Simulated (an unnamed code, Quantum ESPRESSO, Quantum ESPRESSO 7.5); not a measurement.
# honeycomb CdS, 1 layer: biaxial strain by an ASE script

How do the band edges of honeycomb CdS, 1 layer move against the vacuum when the sheet is stretched?

Method: plane-wave DFT, PBE, GBRV ultrasoft pseudopotentials (geometry by the unnamed code with PAW datasets; geometry under PBE), in Quantum ESPRESSO 7.5.

## 1. The structure

The cell holds 2 atoms: 1 S and 1 Cd. Its edges and angles: a = 4.250 Å, b = 4.250 Å, c = 15.000 Å, α = 90.0°, β = 90.0°, γ = 120.0°. It derives from CdS. Vacuum lies along c.

This sheet is a model structure: its symmetry is held, and its stability is not tested here.

## 2. Relaxation with the unnamed code

A relaxation in the unnamed code fixes the structure of this slab for the runs on it.

File input.yaml:

```yaml
crystal:
  lattice:
    - [4.25, 0.0, 0.0]
    - [-2.125, 3.6806079661, 0.0]
    - [0.0, 0.0, 15.0]
  atoms:
    - { symbol: S, position: [0.6666666667, 0.3333333333, 0.5] }
    - { symbol: Cd, position: [0.3333333333, 0.6666666667, 0.5] }
kpoints:
  mp_grid: { grid: [6, 6, 1] }
hamiltonian:
  xc: pbe
scf:
  occupations: { method: fermi_dirac, width: 0.05 }
  convergence: { dr2_threshold: 1.0e-08 }
efield:
  axis: 3
  dipole_correction: true
  ramp_position: 0.97
  ramp_width: 0.04
relax:
  f_tol: 0.01
  cell: { fix: [c, alpha, beta] }
output:
  write_potential: true
  write_density: true
  volumetric_format: npy
```

Started as:

```bash
$ dft run input.yaml --threads 2 --pin off --max-ram 4096MiB --backend cpu --events-out ev --progress --plain --runs-dir out
```

Numbers of over 12 decimals in the logs are rounded to 6 here.

What it wrote:

```text
Warning: relax.cell: scf.convergence.dr2_threshold = 1e-8 eV is looser than the 2e-10 eV advised for a relaxation that steers and ends on the stress (1e-10 eV for each atom of the cell: 2). What an SCF threshold leaves in a stress goes as its square root, and in the free energy as the threshold itself, and one threshold admits the most on a small cell: [figures from the program's tests cut] Set scf.convergence.dr2_threshold to 2e-10 eV or tighter. The threshold is an SCF's pass mark: one that does not reach it within its budget of iterations ends unconverged, or closes short of it on a stop that the run arms, and scf.convergence.dr2_threshold's page says what that costs each kind of run
Engine: dft, x86_64-unknown-linux-gnu
Pseudopotentials: kind: paw
Pseudopotential: S, paw, valence charge 6, recommended cutoff 420 eV (normal), S.paw
Pseudopotential: Cd, paw, valence charge 20, recommended cutoff 420 eV (normal), Cd.paw
Functional definition: PBE
  parameter kappa = 0.804
  parameter beta = 0.066725
  exchange = pbe_x(kappa = kappa, mu = beta*pi^2/3)
  correlation = pbe_c(beta = beta)
Crystal: 2 atoms, lattice volume = 234.639 Å³
Basis set: ecut = 420 eV, 4545 PW (Γ), exchange–correlation on 60×60×216 points (8 copies of the dense FFT grid, shifted against one another)
Bands: 17, of which v1, the nominal top of the filled ones, is band 13 counted from 1 (12 counted from 0)
Symmetry: 6 space group operations
k-points: 7 of 36 (time reversal used)
Non-local potential: S, projectors of the file, l = 0: 2, l = 1: 2, l = 2: 2
Non-local potential: Cd, projectors of the file, l = 0: 3, l = 1: 2, l = 2: 2, l = 3: 1
PAW form: soft (Blöchl's): semilocal exchange-correlation on the pseudo side does not see the compensation charge
PAW one-centre angular grid: S, 110 points (default); XC on 64 Gauss nodes
PAW one-centre angular grid: Cd, 590 points (default); XC on 64 Gauss nodes
Initial density: superposition of atomic densities (neutral atoms: chi_scale 0, normalization atom), corrected by the library's trained network
Initial wavefunctions: pseudopotential atomic-orbital guess
Functional: x = pbe(κ = 0.804, μ = 0.219515), c = pbe(β = 0.066725)
SCF iter   1: F=—  HF=-9157.327364 eV  |F-HF|=—  |Δ(HF+E_count)|=         —  Δρ=8.57e-4  dr2=2.00e-3  ethr=1.77e-3  p=0.000 e·Å  D=8.44e-5 V/Å  ΔV_dip=-0.00 eV  dr2_dipole=3.07e-8  V_vac-E_F(+/−)=4.79/4.79 eV  ⟨swp⟩=7.3  Hψ=704  notcnv=0
efield: sawtooth ramp at fractional position 0.9700 (set: `efield.ramp_position`, or a place that a band, a saddle search or an elastic batch's reference lends), width 0.0400; the density the first Hamiltonian is built on has a dipole p = 0.000 e·Å; the dipole correction subtracts the counter field D = 8.44e-5 V/Å, which shifts the + side's vacuum level by -0.00 eV against the − side's; the planar-averaged density in the ramp window peaks in size at 3.8e-6 e/Å³
preconditioner: auto → Resta (q_TF=auto, 1.891 Å⁻¹)  ε∞=1.8  [insulator: Δε(μ)=1.607 eV  Ē_g=11.389 eV  σ=0.050 eV  W_gap=1.00  n_scr=26 (ndim 8)  ℏωp=10.3 eV  f_vac=0.730  D(μ)=0.00/eV (n_scr^D=0)  ε∞_Penn≈1.8  vacuum switching on, ρ_ref=9.4e-3 e/Å³]
SCF iter   2: F=—  HF=-9157.328266 eV  |F-HF|=—  |Δ(HF+E_count)|=   9.01e-4  Δρ=3.19e-4  dr2=3.67e-4  ethr=7.70e-6  p=0.000 e·Å  D=2.82e-6 V/Å  ΔV_dip=-0.00 eV  dr2_dipole=5.78e-9  V_vac-E_F(+/−)=4.86/4.86 eV  ⟨swp⟩=2.0  Hψ=265  notcnv=0
SCF iter   3: F=—  HF=-9157.328767 eV  |F-HF|=—  |Δ(HF+E_count)|=   5.02e-4  Δρ=1.45e-4  dr2=5.70e-5  ethr=1.41e-6  p=0.000 e·Å  D=5.82e-5 V/Å  ΔV_dip=-0.00 eV  dr2_dipole=3.36e-8  V_vac-E_F(+/−)=4.92/4.92 eV  ⟨swp⟩=2.1  Hψ=212  notcnv=0
SCF iter   4: F=—  HF=-9157.328808 eV  |F-HF|=—  |Δ(HF+E_count)|=   4.04e-5  Δρ=3.68e-5  dr2=5.03e-6  ethr=2.19e-7  p=-0.000 e·Å  D=-1.38e-5 V/Å  ΔV_dip=0.00 eV  dr2_dipole=2.26e-9  V_vac-E_F(+/−)=4.93/4.93 eV  ⟨swp⟩=2.0  Hψ=186  notcnv=0
SCF iter   5: F=—  HF=-9157.328737 eV  |F-HF|=—  |Δ(HF+E_count)|=   7.03e-5  Δρ=6.75e-6  dr2=1.08e-7  ethr=1.94e-8  p=0.000 e·Å  D=1.78e-5 V/Å  ΔV_dip=-0.00 eV  dr2_dipole=3.48e-9  V_vac-E_F(+/−)=4.93/4.93 eV  ⟨swp⟩=2.1  Hψ=193  notcnv=0
SCF iter   6: F=—  HF=-9157.328738 eV  |F-HF|=—  |Δ(HF+E_count)|=   2.91e-7  Δρ=3.65e-6  dr2=5.20e-8  ethr=3.85e-11  p=-0.000 e·Å  D=-2.09e-5 V/Å  ΔV_dip=0.00 eV  dr2_dipole=4.74e-9  V_vac-E_F(+/−)=4.93/4.93 eV  ⟨swp⟩=9.1  Hψ=761  notcnv=0
SCF iter   7: F=-9157.328738 eV  HF=-9157.328738 eV  |F-HF|=4.09e-10  |Δ(HF+E_count)|=   1.27e-9  Δρ=4.96e-7  dr2=8.06e-10  ethr=3.85e-11  p=0.000 e·Å  D=1.63e-6 V/Å  ΔV_dip=-0.00 eV  dr2_dipole=2.49e-11  V_vac-E_F(+/−)=4.93/4.93 eV  ⟨swp⟩=6.3  Hψ=731  notcnv=0
SCF 1 converged in 7 iterations: F = -9157.328738 eV  dr2 = 8.06e-10
  greatest PAW one-centre occupation: 1.000 electrons in one spin orbital (limit 2), on the Cd atom at site 1 (counted from 0), in its partial waves of l = 0
relax step   1: F+E_penalty+E_count = -9157.32873762 eV  Δ(F+E_penalty+E_count) = +0.000e0 eV  max|allowed force component| = 5.170e-6 eV/Å  Δτ_max = 0.0000 Å  P = -0.002 GPa  Ω = 234.639 Å³  fix = [c, alpha, beta]  reactions: c -0.000 GPa  (7 SCF iters, accepted)
Initial density: handed on by an earlier stage of this run
Initial wavefunctions: pseudopotential atomic-orbital guess (no wavefunctions were taken with the density)
iter 1 solved again at ethr=6.64e-7 eV; its pass at ethr=3.10e-3 eV (dr2=1.73e-4 eV) is discarded
SCF iter   1: F=—  HF=-9157.328803 eV  |F-HF|=—  |Δ(HF+E_count)|=         —  Δρ=8.36e-7  dr2=1.14e-9  ethr=6.64e-7  p=0.000 e·Å  D=1.63e-6 V/Å  ΔV_dip=-0.00 eV  dr2_dipole=2.52e-11  V_vac-E_F(+/−)=4.93/4.93 eV  ⟨swp⟩=3.1  Hψ=993  notcnv=0
efield: sawtooth ramp at fractional position 0.9700 (set: `efield.ramp_position`, or a place that a band, a saddle search or an elastic batch's reference lends), width 0.0400; the density the first Hamiltonian is built on has a dipole p = 0.000 e·Å; the dipole correction subtracts the counter field D = 1.63e-6 V/Å, which shifts the + side's vacuum level by -0.00 eV against the − side's; the planar-averaged density in the ramp window peaks in size at 1.4e-7 e/Å³
eigensolver tolerance schedule: the retry pair's looser diagonalisation over-reported the residual by 150787.68 of it (diagonalisation noise at an unbounded share of the residual, at the tolerance the schedule requests for it); recorded, not acted on — ethr = c·dr2/N_el stays at c = 1.0e-1
preconditioner: auto → Resta (q_TF=auto, 1.891 Å⁻¹)  ε∞=1.8  [insulator: Δε(μ)=1.631 eV  Ē_g=11.374 eV  σ=0.050 eV  W_gap=1.00  n_scr=26 (ndim 8)  ℏωp=10.3 eV  f_vac=0.729  D(μ)=0.00/eV (n_scr^D=0)  ε∞_Penn≈1.8  vacuum switching on, ρ_ref=9.4e-3 e/Å³]
SCF iter   2: F=—  HF=-9157.328738 eV  |F-HF|=—  |Δ(HF+E_count)|=   6.49e-5  Δρ=4.52e-7  dr2=3.17e-10  ethr=4.40e-12  p=-0.000 e·Å  D=-2.31e-7 V/Å  ΔV_dip=0.00 eV  dr2_dipole=1.30e-12  V_vac-E_F(+/−)=4.93/4.93 eV  ⟨swp⟩=12.6  Hψ=971  notcnv=0
SCF iter   3: F=-9157.328738 eV  HF=-9157.328738 eV  |F-HF|=1.27e-10  |Δ(HF+E_count)|=  1.22e-10  Δρ=2.25e-7  dr2=8.34e-11  ethr=1.22e-12  p=0.000 e·Å  D=1.28e-7 V/Å  ΔV_dip=-0.00 eV  dr2_dipole=1.70e-15  V_vac-E_F(+/−)=4.93/4.93 eV  ⟨swp⟩=4.3  Hψ=577  notcnv=0
SCF 2 converged in 3 iterations: F = -9157.328738 eV  dr2 = 8.34e-11
relax step   2: F+E_penalty+E_count = -9157.32873762 eV  Δ(F+E_penalty+E_count) = -3.729e-10 eV  max|allowed force component| = 6.355e-8 eV/Å  Δτ_max = 0.0000 Å  P = -0.002 GPa  Ω = 234.639 Å³  fix = [c, alpha, beta]  reactions: c -0.000 GPa  stress off target by 3.09e-3 GPa on what of the cell is left free  SCF on the basis re-selected at this cell (its energy is not comparable with the rows above)  (3 SCF iters)
basis re-selected at this cell: Δ(F+E_penalty+E_count) = -3.729e-10 eV, ΔP = +0.000 GPa vs the last step (what re-selecting the basis moved, of the pressure what is left beyond the Pulay correction that the steps carried, after the strain that the cell walked since its last selection, with what the two solves' SCF thresholds leave and, on support functions, any second-order correction that the steps lacked; it is no  [...]
SCF converged after 3 iterations
Free energy (F): -9157.328738 eV
Harris-Foulkes:  -9157.328738 eV  (|F-HF|=1.27e-10)
Internal energy: -9157.328738 eV  (E = F + TS)
E sigma→0 (E₀):  -9157.328738 eV
Entropy (-TS):   -0.000000 eV (-0.000 meV/atom)
Fermi energy:    -2.321764 eV
Dipole field:    D = 0.000000 V/Å  (p = 0.000000 e·Å, saw-weighted, corrected)
Work function:   Φ+ = 4.9340 eV   Φ− = 4.9340 eV
Levels:          The Fermi level and band energies are counted from a zero that moves with the ramp; work functions are not
--- Per-component energies (eV) ---
  E_band       = -762.505412
  E_kinetic    = 610.635398
  E_local      = -11460.799712  (includes V_loc(G=0)·N_el)
  E_nonlocal   = 61.761424
  E_hartree    = 5439.445801
  E_xc         = -273.016930
  E_vxc        = -307.840429  (∫ρ·V_xc dr)
  E_paw        = -4683.638247  (= ΣΔE_a)
  E_vpaw       = -545.153514  (= ΣTr[D̂ρ^β])
  E_aug_tail   = 0.000015  (compensation charges beyond the density's cutoff)
  E_efield     = 0.000000  (sawtooth field / dipole correction)
  E_vefield    = -0.000000  (∫n·V_field dr)
  E_ewald      = 1148.283512
  E_smearing   = -0.000000  (= −TS)
  E_closure    = -0.000000  (closes the sum)
  Σ components = -9157.328738   (vs F -9157.328738, Δ=0.00e0)
--- Forces (eV/Å), atoms counted from 1 ---
  atom   1  S      0.00000000     0.00000000     0.00000007
  atom   2  Cd    -0.00000000    -0.00000000    -0.00000005
  max |Σ_I F_I| component: 1.94e-8 eV/Å
--- Stress (GPa, compression-positive) ---
       -0.003086      -0.000000       0.000000
       -0.000000      -0.003086       0.000000
        0.000000       0.000000      -0.000075
  P = ⅓ Tr σ = -0.0021 GPa (-0.021 kbar)
--- Band table (eV; the first three rows and the last of 7) ---
  k-point 0: bands = [... 9 lower, -10.0799, -4.3453, -3.1597, -3.1597, -1.5284, 2.0216, 2.1487, 3.3804]
  k-point 1: bands = [... 9 lower, -10.0527, -4.4599, -4.1372, -3.5331, -0.3924, 2.0404, 2.4492, 3.3836]
  k-point 2: bands = [... 9 lower, -9.9801, -6.0433, -4.1841, -3.6654, 0.5104, 1.7685, 3.0326, 3.9998]
  k-point 6: bands = [... 9 lower, -9.7368, -6.5828, -5.5786, -3.2547, 1.6008, 2.2053, 4.1822, 4.6404]
--- Relaxed structure (1 steps of the walk, 1 accepted, 1 SCFs on fresh bases) ---
  F+E_penalty+E_count = -9157.32873762 eV   max|allowed force component| = 6.355e-8 eV/Å   (the final SCF, on the basis selected at the relaxed cell)
  cell:  # Å, volume = 234.6388 Å³
    - [4.250000, 0.0, 0.0]
    - [-2.125000, 3.680608, 0.0]
    - [0.0, 0.0, 15.0]
  atoms:
    - { symbol: S, position: [0.666667, 0.333333, 0.5] }
    - { symbol: Cd, position: [0.333333, 0.666667, 0.5] }
```

Wall time 2.5 s (2 threads of Intel Xeon Platinum 8488C (Sapphire Rapids), shared host); peak memory 0.46 GiB.

Little changed from the start: no atom moved by 0.005 Å and no cell edge by 0.1 %.

Numbers from this step:

| Item | Value |
| --- | --- |
| free energy | -9157.3287 eV |
| Fermi energy | -2.322 eV |
| gap by band count | 1.631 eV |
| symmetry operations | 6 |
| dipole along the normal | 9.92e-8 e·Å |
| vacuum level at the upper face over a Fermi level inside the gap | 4.934 eV |
| vacuum level at the lower face over a Fermi level inside the gap | 4.934 eV |

[end of part 1 of 2]

[Logs are printed without paths, hosts, clocks, repeated set-up lines and the standing remarks that a program may print on its own settings, such as how far it seeks lower states.]

[Hosts, paths, dates, database ids (printed as entryN), source tags and the programs' standing remarks are cut or masked in the printed files.]

[Maps of the electrostatic potential energy from the unnamed code leave out the sawtooth potential of an applied field or a dipole correction, so their vacuum need not be flat; planar profiles and work functions include it.]
